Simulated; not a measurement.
# Random alloy of the zinc-blende AlAs-InAs line, x = 0.75 (64 atoms): geometry optimisation, part 2 of 3

How does random alloy of the zinc-blende AlAs-InAs line, x = 0.75 (64 atoms) relax, and what do bonds, charges and levels look like afterwards?

Kohn-Sham DFT, PBE, PAW (set soft_2), plane waves.

The cell: 8 Al, 32 As and 24 In. The host structure and its lattice constant were typed by rule, without a check against the phase diagram. Only the Γ point is sampled in the main run, in a cell whose shortest periodic width is 12 Å.

So far. Step 3 (Cell and atoms relaxed): The relaxation changed the energy by -40.1 meV/atom, and atoms moved by 0.12 Å r.m.s., 0.21 Å at most.

## Step 4: Distances and neighbours after relaxation

Bonds before and after, by the cutoffs listed below:

```
 pair  bonds before  bonds after  mean before (Å)  mean after (Å)  spread before (Å)  spread after (Å)
As-In            96           96            2.630           2.685              0.027             0.013
As-Al            32           32            2.634           2.520              0.026             0.013
```

Density 4.91 g/cm³, 28.37 Å³ an atom.

g(r), total and by pair (bins of 0.2 Å):

```
r (Å)  total  As-As  As-In  As-Al  In-In  In-Al  Al-Al
 2.40   0.17   0.00   0.00   1.38   0.00   0.00   0.00
 2.60   5.69   0.00  10.90  12.80   0.00   0.00   0.00
 2.80   0.61   0.00   1.65   0.00   0.00   0.00   0.00
 3.00   0.00   0.00   0.00   0.00   0.00   0.00   0.00
 3.20   0.00   0.00   0.00   0.00   0.00   0.00   0.00
 3.40   0.00   0.00   0.00   0.00   0.00   0.00   0.00
 3.60   0.00   0.00   0.00   0.00   0.00   0.00   0.00
 3.80   0.00   0.00   0.00   0.00   0.00   0.00   0.00
 4.00   0.45   1.79   0.00   0.00   0.00   0.00   0.00
 4.20   2.41   3.44   0.00   0.00   3.73   8.73  12.60
 4.40   4.35   9.00   0.00   0.00  10.41   6.79   0.00
 4.60   0.09   0.34   0.00   0.00   0.00   0.00   0.00
 4.80   0.46   0.00   0.92   0.96   0.00   0.00   0.00
 5.00   2.99   0.00   6.33   4.93   0.00   0.00   0.00
 5.20   1.81   0.00   3.28   4.66   0.00   0.00   0.00
 5.40   0.04   0.00   0.10   0.00   0.00   0.00   0.00
 5.60   0.00   0.00   0.00   0.00   0.00   0.00   0.00
 5.80   0.03   0.12   0.00   0.00   0.00   0.00   0.00
 6.00   0.93   1.75   0.00   0.00   2.00   1.96   1.84
 6.20   0.83   1.63   0.00   0.00   1.65   1.67   1.80
 6.40   0.46   0.14   0.70   1.29   0.00   0.00   0.00
 6.60   1.63   0.00   3.18   3.52   0.00   0.00   0.00
 6.80   1.01   0.00   2.24   1.36   0.00   0.00   0.00
 7.00   0.00   0.00   0.00   0.00   0.00   0.00   0.00
 7.20   0.24   0.97   0.00   0.00   0.00   0.00   0.00
 7.40   2.81   4.91   0.00   0.00   6.48   6.07   6.55
 7.60   1.75   3.44   0.11   0.05   3.30   3.36   3.96
 7.80   1.26   0.40   2.18   2.76   0.00   0.00   0.00
```

Bonds by pair of elements; cutoffs follow the first minimum of g(r), held within bounds set by covalent radii, and pairs that aren't listed don't count as bonded:

```
pair A-B  cutoff (Å)  bonds  mean length (Å)  spread (Å)  shortest (Å)  B about A  A about B
   As-In        3.12     96             2.69       0.013          2.65          3          4
   As-Al        2.93     32             2.52       0.013          2.50          1          4
```

How many atoms have how many bonded neighbours:

```
element  mean   4
     Al     4   8
     As     4  32
     In     4  24
```

Bond angles, per cent of each kind in bins of 5°:

```
angle (°)  As-In-As  In-As-In  Al-As-In  As-Al-As  Al-As-Al
  100–105       2.1      12.3       0.0       0.0       0.0
  105–110      55.6      67.9      35.5      62.5       0.0
  110–115      41.0      19.8      61.8      37.5      80.0
  115–120       1.4       0.0       2.6       0.0      20.0
```

Bond angles (no mean is given where the spread exceeds 20°):

```
   angle  count  mean (°)  spread (°)
As-In-As    144       110         2.4
In-As-In    106       108         2.5
Al-As-In     76       111         2.2
As-Al-As     48       110         1.9
Al-As-Al     10       114         0.8
```

Rings of the network by King's shortest-path rule, up to 12 atoms, one path for each pair of neighbours; H, halogens, alkali and alkaline-earth atoms are left out:

```
ring size (atoms)  rings  per network atom
                6    128                 2
```

First main peaks of g(r), for some of the pairs, lie near 4.38 Å (As-As), 2.68 Å (As-In), 2.52 Å (As-Al), 4.34 Å (In-In), 4.29 Å (In-Al) and 4.23 Å (Al-Al). Counting bonds as in the table, all Al atoms have 4, all As atoms have 4 and all In atoms have 4 bonded neighbours. The As-In-As angle averages 110° with a spread of 2°. All rings counted have 6 atoms.

## Step 5: Single point at the relaxed geometry

One more single point at the end of the walk gives the fuller output and checks the residual forces.

input.yaml

```yaml
crystal:
  lattice:
    - [12.22073, -0.05385, -0.05155]
    - [-0.05385, 12.18597, -0.05642]
    - [-0.05155, -0.05642, 12.1908]
  atoms:
    - { symbol: Al, position: [0.00485, 0.99976, 0.99933] }
    - { symbol: As, position: [0.12807, 0.1265, 0.11069] }
    - { symbol: In, position: [0.00264, 0.24487, 0.24735] }
    - { symbol: As, position: [0.12856, 0.37557, 0.37446] }
    [... 54 atom lines left out ...]
    - { symbol: In, position: [0.49432, 0.74809, 0.75234] }
    - { symbol: As, position: [0.62605, 0.87654, 0.87617] }
    - { symbol: In, position: [0.7473, 0.49926, 0.75226] }
    - { symbol: As, position: [0.87759, 0.62782, 0.87657] }
    - { symbol: In, position: [0.75165, 0.75199, 0.49402] }
    - { symbol: As, position: [0.88314, 0.88099, 0.61846] }
kpoints:
  mp_grid: { grid: [1, 1, 1] }
hamiltonian:
  xc: pbe
scf:
  occupations: { method: fermi_dirac, width: 0.025 }
output:
  forces: true
  stress: true
  populations: true
  dos:
    method: { smearing: { sigma: 0.08 } }
    de: 0.05
    projected: { site_lists: { Al: [Al], As: [As], In: [In] } }
  eigenvalues: true
  write_density: true
  write_potential: true
  volumetric_format: npy
```

Command:

```
$ dft run input.yaml --threads 4 --pin off --max-ram 8192MiB --backend cpu --events-out ev --progress --plain --runs-dir out
```

What it wrote:

```text
[...]
Crystal: 64 atoms, lattice volume = 1815.365 Å³
Basis set: ecut = 420 eV, 35503 PW (Γ), exchange–correlation on 180×180×180 points (8 copies of the dense FFT grid, shifted against one another)
Bands: 490, of which v1, the nominal top of the filled ones, is band 408 counted from 1 (407 counted from 0)
Symmetry: 1 space group operations
[...]
k-points: 1
[...]
SCF iter   1: F=—  HF=-294059.171502 eV  |F-HF|=—  |Δ(HF+E_count)|=         —  Δρ=1.97e-3  dr2=1.17e-1  ethr=1.77e-3  ⟨swp⟩=6.0  Hψ=1773  notcnv=0  defer=3
[...]
SCF iter   8: F=-294059.104344 eV  HF=-294059.104344 eV  |F-HF|=4.88e-8  |Δ(HF+E_count)|=   7.63e-8  Δρ=1.14e-6  dr2=6.10e-8  ethr=1.23e-11  ⟨swp⟩=14.0  Hψ=4128  notcnv=0
SCF 1 converged in 8 iterations: F = -294059.104344 eV  dr2 = 6.10e-8
[...]
SCF converged after 8 iterations
Free energy (F): -294059.104344 eV
[...]
Internal energy: -294059.062733 eV  (E = F + TS)
E sigma→0 (E₀):  -294059.083538 eV
Entropy (-TS):   -0.041612 eV (-0.650 meV/atom)
Fermi energy:    6.686991 eV
[...]
--- Forces (eV/Å), atoms counted from 1 ---
  atom   1  Al    -0.00500586     0.00061142    -0.00186570
  atom   2  As     0.00334196     0.00084216    -0.00138890
  atom   3  In    -0.00420063     0.00137166    -0.00237249
  atom   4  As     0.00558299    -0.00166479     0.00322687
  atom   5  In    -0.00261568     0.00077068     0.00019624
  atom   6  As     0.00373995    -0.00020412    -0.00193884
  atom   7  Al    -0.00060884    -0.00260415    -0.00082144
  atom   8  As     0.00106364    -0.00299963    -0.00018582
  atom   9  Al    -0.00548298    -0.00044438    -0.00292864
  atom  10  As     0.00138592    -0.00066164     0.00073011
  atom  11  In     0.00126130     0.00027579    -0.00146330
  atom  12  As    -0.00093761    -0.00050835    -0.00069719
  atom  13  Al    -0.00426236    -0.00026511    -0.00259063
  atom  14  As     0.00203813    -0.00235617     0.00133638
[...]
atom  63  In    -0.00454826     0.00026161    -0.00067123
  atom  64  As     0.00386435    -0.00156034     0.00221416
  max |Σ_I F_I| component: 2.62e-5 eV/Å
--- Stress (GPa, compression-positive) ---
        0.000622      -0.004615      -0.002356
       -0.004616      -0.003645      -0.007201
       -0.002356      -0.007201       0.000666
  P = ⅓ Tr σ = -0.0008 GPa (-0.008 kbar)
--- Band table (eV) ---
[...]
--- Löwdin populations: 64 sites ---
  site symbol       q [e]
     0     Al      2.6166
     1     As     15.2953
     2     In     12.7070
[...]
63     As     15.2757
  spilling = 0.001535 (of n_electrons = 816.000000)
```

Wall time 21 s (4 threads of Intel Xeon Platinum 8488C (Sapphire Rapids), shared host); peak memory 2.8 GiB.

The run gave:

```
free energy                             : -294059.1043 eV
free energy per atom                    : -4594.6735 eV/atom
SCF cycles                              : 8
pressure                                : -0.0007858 GPa
r.m.s. force component                  : 0.00272 eV/Å
longest force                           : 0.00969 eV/Å
Fermi energy                            : 6.687 eV
levels partly filled by over 2 per cent : 3
spilling of the projection              : 0.001535
```

Löwdin charges by element and coordination (they lack the spilled electrons, 0.020 e an atom on average):

```
element  coordination  atoms  mean charge (e)  spread   least    most
     Al           all      8            0.381  0.0022   0.378   0.384
     As           all     32           -0.276  0.0177  -0.303  -0.250
     In           all     24            0.293  0.0029   0.288   0.301
```

Charge against the make-up of the first shell:

```
Al neighbours of As  atoms  mean charge (e)
                  0     10           -0.253
                  1     12           -0.277
                  2     10           -0.298
```

States in the cell by windows of 1 eV, zero at the Fermi level; the larger projections on atomic orbitals stand beside the total:

```
from (eV)  to (eV)  total  As p  In p  In s  As s  Al p
      -14      -13    0.9   0.0   0.0   0.0   0.0   0.0
      -13      -12    0.0   0.0   0.0   0.0   0.0   0.0
      -12      -11    2.0   0.0   0.0   0.5   1.3   0.0
      -11      -10   44.0   0.8   5.8   3.8  28.4   2.4
      -10       -9   18.0   0.0   3.0   0.0  13.2   1.0
       -9       -6    0.0   0.0   0.0   0.0   0.0   0.0
       -6       -5   26.0  12.1   0.9  10.2   0.1   0.4
       -5       -4   24.0  10.8   1.3   7.3   1.9   0.5
       -4       -3   12.0   5.6   0.1   3.1   1.9   0.1
       -3       -2   58.8  36.3  14.8   0.9   0.2   5.7
       -2       -1   34.4  25.4   6.2   0.0   0.0   2.4
       -1        0   36.8  27.6   6.1   0.9   0.7   0.7
        0        1    6.8   2.2   1.1   1.6   1.0   0.5
        1        2   14.0   2.6   3.6   2.7   1.8   1.5
        2        3   45.2  10.7  12.8   8.4   4.2   4.1
        3        4   15.4   4.5   4.9   1.9   0.5   1.4
        4        5   58.8  14.0  21.7   2.3   2.6   7.1
```

Between -26 and -14 eV lie 239 more states.

The levels nearest the highest filled one (over half full), pooled over k-points and spins:

```
level less the highest filled one (eV)  occupation
                                -0.680           2
                                -0.671           2
                                -0.616           2
                               -0.0829        2.00
                                 -0.01        1.90
                                     0        1.86
                                 0.114       0.241
                                 0.898           0
                                  1.04           0
                                  1.08           0
                                  1.09           0
                                  1.61           0
```

Valence density in the ac plane at fractional y = 0.001, with atoms of Al and In within 0.2 Å of it. It is the smooth field of the valence electrons, not physical close to the nuclei.

Ten steps, logarithmic in the rise over the least value, from '0' (0.01 × 1e0 e/Å³) to '9' (9.83 × 1e0 e/Å³), each cell a mean:
```
1122110000001247997421000000011221
1222111000011124554211100000011222
1112211111111111111111111111111111
0011122211111110000011122222211110
0001122211221100000001235765311000
0000111101121000000001258997421000
0000122111221100000001247997321000
0011122222221110000011124554211100
1112222111111111111111111111111111
1222211100011122222211100000111111
1222110000001124675321000000011221
0121100000001247998521000000001211
1121100000001236897421000000011221
2221100000001123554211000000111222
1111111101111111111111100011111111
0011112222211110000011112222211110
0000123676421100000001135765321000
0000126899631000000001248997421000
0000125898631000000001247997421000
0000123455321100000011224554211100
0011111221111111111111111111111111
1111111000001112222211110000111111
1122110000001135675321000000001121
0122100000001247998521000000001111
```
Columns run along a (12.2 Å), rows up along c (12.2 Å). Atoms in or near the plane, at fractional coordinates: Al at (0.00, 0.00), In at (0.25, 0.25), Al at (0.00, 0.50), Al at (0.24, 0.75), In at (0.49, 0.00), In at (0.75, 0.25), In at (0.50, 0.50), In at (0.75, 0.75).

Electrostatic potential energy in the ac plane at fractional y = 0.001, with atoms of Al and In within 0.2 Å of it. With pseudopotentials it is smooth inside the atoms' cores, unlike the true potential.

Ten even steps from '0' (-34 eV) to '9' (11 eV), each cell a mean:
```
6568999999999861001589999999999855
6689999999999986446899999999999876
9999999999999999889999999999999999
9999999888899999999999998778999999
9999987555689999999999973124799999
9999985676579999999999840000589999
9999985565589999999999851001689999
9999998666899999999999985446899999
9999999999999999999999999889999999
8899999999999998778999999999999998
5578999999999974213689999999999865
7658999999999851000489999999999756
6568999999999861000489999999999756
6689999999999986446899999999999876
9999999999999999889999999999999999
9999999878899999999999998778999999
9999986322589999999999974224799999
9999972000169999999999840000589999
9999973000279999999999851001689999
9999987434689999999999986446899999
9999999888999999999999999889999999
8899999999999998878999999999999998
5578999999999974213789999999999875
7658999999999850000489999999999756
```
Columns run along a (12.2 Å; values clipped at the 3rd and 97th percentile), rows up along c (12.2 Å). Atoms in or near the plane, at fractional coordinates: Al at (0.00, 0.00), In at (0.25, 0.25), Al at (0.00, 0.50), Al at (0.24, 0.75), In at (0.49, 0.00), In at (0.75, 0.25), In at (0.50, 0.50), In at (0.75, 0.75).

Mean Löwdin charges: Al +0.38, As -0.28, In +0.29 e. Charges this small depend on the projection, at times even in sign. The charge on As changes by -0.022 e for each Al neighbour that takes the place of another kind, on average. Within 0.4 eV of the Fermi level the largest share is As p (68 % of the projected weight).

The surroundings of Al9, one of the 8 Al atoms, nearest first, numbered as they follow in the input and with coordinates relative to it.

```
atom      x      y      z  distance (Å)  bonds  Löwdin charge (e)
 Al9   0.00   0.00   0.00          0.00      4               0.38
As64  -1.45  -1.40   1.47          2.50      4              -0.28
As38  -1.43   1.50  -1.42          2.51      4              -0.28
As20   1.38  -1.48  -1.50          2.52      4              -0.30
As10   1.50   1.37   1.52          2.53      4              -0.30
Al19   0.00  -2.93  -3.04          4.22      4               0.38
In63  -3.04  -2.96  -0.03          4.24      4               0.29
In31   3.02  -2.99   0.02          4.25      4               0.30
Al13   2.96   0.03   3.07          4.26      4               0.38
In37  -3.00   0.01  -3.03          4.26      4               0.29
```

## Step 6: K-mesh 2×2×2

A denser mesh tests the sampling of the Brillouin zone.

Changes to input.yaml since step 5:

```diff
@@ -8,3 +8,3 @@
 kpoints:
-  mp_grid: { grid: [1, 1, 1] }
+  mp_grid: { grid: [2, 2, 2] }
 hamiltonian:
@@ -22,4 +22 @@
   eigenvalues: true
-  write_density: true
-  write_potential: true
-  volumetric_format: npy
```

What it wrote:

```text
[...]
Crystal: 64 atoms, lattice volume = 1815.365 Å³
Basis set: ecut = 420 eV, 35503 PW (Γ), exchange–correlation on 180×180×180 points (8 copies of the dense FFT grid, shifted against one another)
Bands: 490, of which v1, the nominal top of the filled ones, is band 408 counted from 1 (407 counted from 0)
Symmetry: 1 space group operations
[...]
k-points: 8
[...]
SCF iter   1: F=—  HF=-294063.422991 eV  |F-HF|=—  |Δ(HF+E_count)|=         —  Δρ=2.17e-3  dr2=1.98e-1  ethr=1.77e-3  ⟨swp⟩=6.0  Hψ=14334  notcnv=0  defer=97
[...]
SCF iter   8: F=—  HF=-294063.338667 eV  |F-HF|=—  |Δ(HF+E_count)|=   2.76e-6  Δρ=3.37e-6  dr2=2.65e-7  ethr=3.70e-10  ⟨swp⟩=2.0  Hψ=6592  notcnv=0  defer=585
SCF iter   9: F=-294063.338667 eV  HF=-294063.338667 eV  |F-HF|=2.17e-8  |Δ(HF+E_count)|=   3.29e-7  Δρ=1.09e-6  dr2=2.73e-8  ethr=1.23e-11  ⟨swp⟩=10.8  Hψ=18381  notcnv=0
SCF 1 converged in 9 iterations: F = -294063.338667 eV  dr2 = 2.73e-8
[...]
SCF converged after 9 iterations
Free energy (F): -294063.338667 eV
[...]
Internal energy: -294063.333890 eV  (E = F + TS)
E sigma→0 (E₀):  -294063.336279 eV
Entropy (-TS):   -0.004777 eV (-0.075 meV/atom)
Fermi energy:    6.670690 eV
[...]
Σ components = -294063.338667   (vs F -294063.338667, Δ=0.00e0)
--- Forces (eV/Å), atoms counted from 1 ---
  atom   1  Al     0.04928254     0.07096803     0.02443747
  atom   2  As    -0.03200588    -0.04479019    -0.03849812
  atom   3  In     0.03664332     0.07421436     0.04591496
  atom   4  As    -0.04867188    -0.07026325    -0.05573979
[...]
atom  64  As    -0.04707491    -0.03967716    -0.08193598
  max |Σ_I F_I| component: 1.03e-5 eV/Å
--- Stress (GPa, compression-positive) ---
       -0.854983       0.134002       0.127964
        0.134001      -0.779474       0.142098
        0.127964       0.142098      -0.798415
  P = ⅓ Tr σ = -0.8110 GPa (-8.110 kbar)
--- Band table (eV; the first three rows and the last of 8) ---
[...]
--- Löwdin populations: 64 sites ---
  site symbol       q [e]
     0     Al      2.6247
     1     As     15.2839
     2     In     12.7150
[...]
63     As     15.2700
  spilling = 0.001555 (of n_electrons = 816.000000)
```

The job ended after 3.8 min (4 threads; peak memory 6.7 GiB; 14 min of CPU time).

The program notes that it cut back its work space to fit the memory limit.

Geometry and reference: those of the single point at the relaxed geometry.

Forces differ from those of the single point at the relaxed geometry by 58 meV/Å r.m.s.; the energy by -66 meV/atom and the pressure by -0.81 GPa. It took roughly 11 times the reference's time (one timing each, with unlike analyses asked), in 9 cycles against 8.

[end of part 2 of 3]

[Long decimals in the printed logs are rounded to 6 places.]

[Logs are printed without paths, hosts, clocks, repeated set-up lines and the standing remarks that a program may print on its own settings, such as how far it seeks lower states.]

[Hosts, paths, dates, database ids (printed as entryN), source tags and the programs' standing remarks are cut or masked in the printed files.]

[A walk said to have stopped at its limit may instead have ended on an SCF cycle that didn't converge.]
